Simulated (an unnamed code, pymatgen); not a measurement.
# An unknown phase: cell and symmetry from its lines

Radiation: neutrons of λ = 1.494 Å. One phase. Its formula is TaAl4V2Mo. Its calculated density is 6.85 g/cm³.

The pattern is calculated, not measured: kinematic powder neutron diffraction, constant wavelength, bound coherent scattering lengths of natural elements, Lorentz factor 1/(sin² θ cos θ), nuclear scattering alone (pymatgen; isotropic B of 1.15 Å² (Ta), 1.4 Å² (Mo), 1.87 Å² (V) and 1.45 Å² (Al)). Listed are lines of intensity 1 or more between 5° and 80°.

```tsv
2θ (°)	I
25.043	71.8
38.865	100.0
39.418	28.4
42.854	20.4
46.314	34.8
53.366	30.5
59.627	12.2
62.404	22.2
64.926	34.6
67.579	16.0
73.298	8.0
75.830	25.2
78.678	14.0
```

Q: What are the crystal system, the lattice parameters and the possible space groups?

A cell with tetragonal axes accounts for every line: 1/d² = (h² + k²)/a² + l²/c². Least squares over the listed lines gives 1/a² = 0.069286 and 1/c² = 0.014948 Å⁻².

```
2θ (°)  1/d² obs  hkl  1/d² calc
25.043   0.08424  101    0.08423
38.865   0.19836  112    0.19836
39.418   0.20382  103    0.20382
42.854   0.23916  004    0.23917
46.314   0.27714  200    0.27714
53.366   0.36137  211    0.36138
59.627   0.44298  105    0.44298
62.404   0.48097  213    0.48096
64.926   0.51631  204    0.51631
67.579   0.55428  220    0.55429
73.298   0.63853  301    0.63852
75.830   0.67669  116    0.67669
78.678   0.72013  215    0.72013
```

Cell: a = 3.7991 Å, c = 8.1792 Å; volume 118.1 Å³.

A caution: the listed lines alone also index on a primitive cell 2 times smaller. The lines that need the cell above are too weak to be listed or lie outside the range, so it follows only from the chemistry or from better data.

In the true cell: In the true structure no condition holds for general hkl: the lattice is primitive. The space group sets no further condition on zones or rows. Absences alone leave P4, P-4, P4/m, P422, P4mm, P-42m, P-4m2 and P4/mmm; intensities must choose among them. The listed lines don't settle it: they also obey conditions that the true group lacks (for one, hkl: h+k+l=2n; hk0: k=2n; hhl: 2h+l=4n), since the lines that break them are weak, overlapped or out of range. Groups such as I4_1/amd, I4_1md, I-42d, I4_1/a, I4_1, I4_122, I4 and I-4, each with conditions of its own, can't be excluded from this list.

Z = ρV/(1.6605 M) = 6.85 × 118.1/(1.6605 × 486.70) = 1.00, so Z = 1.

The structure behind the pattern is TaAl₄V₂Mo in P4/mmm (no. 123):

| site | atom | x | y | z |
| --- | --- | --- | --- | --- |
| 1d | Ta | 1/2 | 1/2 | 1/2 |
| 1a | Mo | 0 | 0 | 0 |
| 1b | V | 0 | 0 | 1/2 |
| 1c | V | 1/2 | 1/2 | 0 |
| 4i | Al | 0 | 1/2 | 0.7531 |

The structure is made up (other elements in a known structure type) and was relaxed with DFT (PBEsol) in that symmetry; it need not be stable.

Run times and hardware (TaAl4V2Mo), all on 4 threads of Arm Neoverse V1, shared host:

| program | run | level | atoms | k-mesh | cutoff | wall time |
| --- | --- | --- | --- | --- | --- | --- |
| pymatgen | neutron powder pattern | – | – | – | – | 1.4 s |
| unnamed code | cell relaxation | PBEsol, spin-polarised | 8 | 7×7×3 | 420 eV | 30 s |

[Logs are printed without paths, hosts, clocks, repeated set-up lines and the standing remarks that a program may print on its own settings, such as how far it seeks lower states.]

[A formula made up here can match a known compound.]
